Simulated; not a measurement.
Computed results, one entry a study.

## Rock-salt CaO, displaced supercell (64 atoms) in motion

The cell holds 64 atoms: 32 Ca and 32 O. Its edges and angles: a = 9.622 Å, b = 9.622 Å, c = 9.622 Å, α = 90.0°, β = 90.0°, γ = 90.0°. It derives from CaO (rock-salt), repeated 2×2×2. rock-salt CaO (a = 4.811 A), 2 x 2 x 2 conventional cells; every coordinate displaced by a Gaussian of 0.05 A.

| Quantity | Value |
| --- | --- |
| method | Kohn-Sham DFT, LDA, PAW (set soft_2), plane waves |
| program | unnamed code |
| settings of one run | cutoff 420 eV, 1×1×1 k-mesh, fixed occupations, threads 4, repeats 1×1×1 |
| cost | 3 runs, 25 min in all on 4 threads of Arm Neoverse V2, shared host (the runs of this entry) |
| notes | One k-point samples the zone, so gaps and level spacings can miss the band edges. The pressure of -5.2 GPa is that of one thermal frame at a volume set beforehand, without the kinetic term. |
| mean temperature, second half | 309 K |
| temperature swing, second half | 26.4 K |
| slope of the conserved energy against time, by least squares | 0.0187 meV/atom/ps |
| free energy per atom | -1165.7210 eV/atom |
| density | 3.345 g/cm³ |
| pressure | -5.163 GPa |
| r.m.s. force component | 0.4219 eV/Å |
| spacing of highest filled and lowest empty level | 3.334 eV |
| wall time of the 3 DFT runs | 25 min |

Over the second half of 610 fs the temperature averages 309 K with swings of 26 K r.m.s. The conserved energy stays within 0.021 meV/atom, peak to peak. The run spans 0.61 ps, too short for its means to be equilibrium values.

[Hosts, paths, dates, database ids (printed as entryN), source tags and the programs' standing remarks are cut or masked in the printed files.]
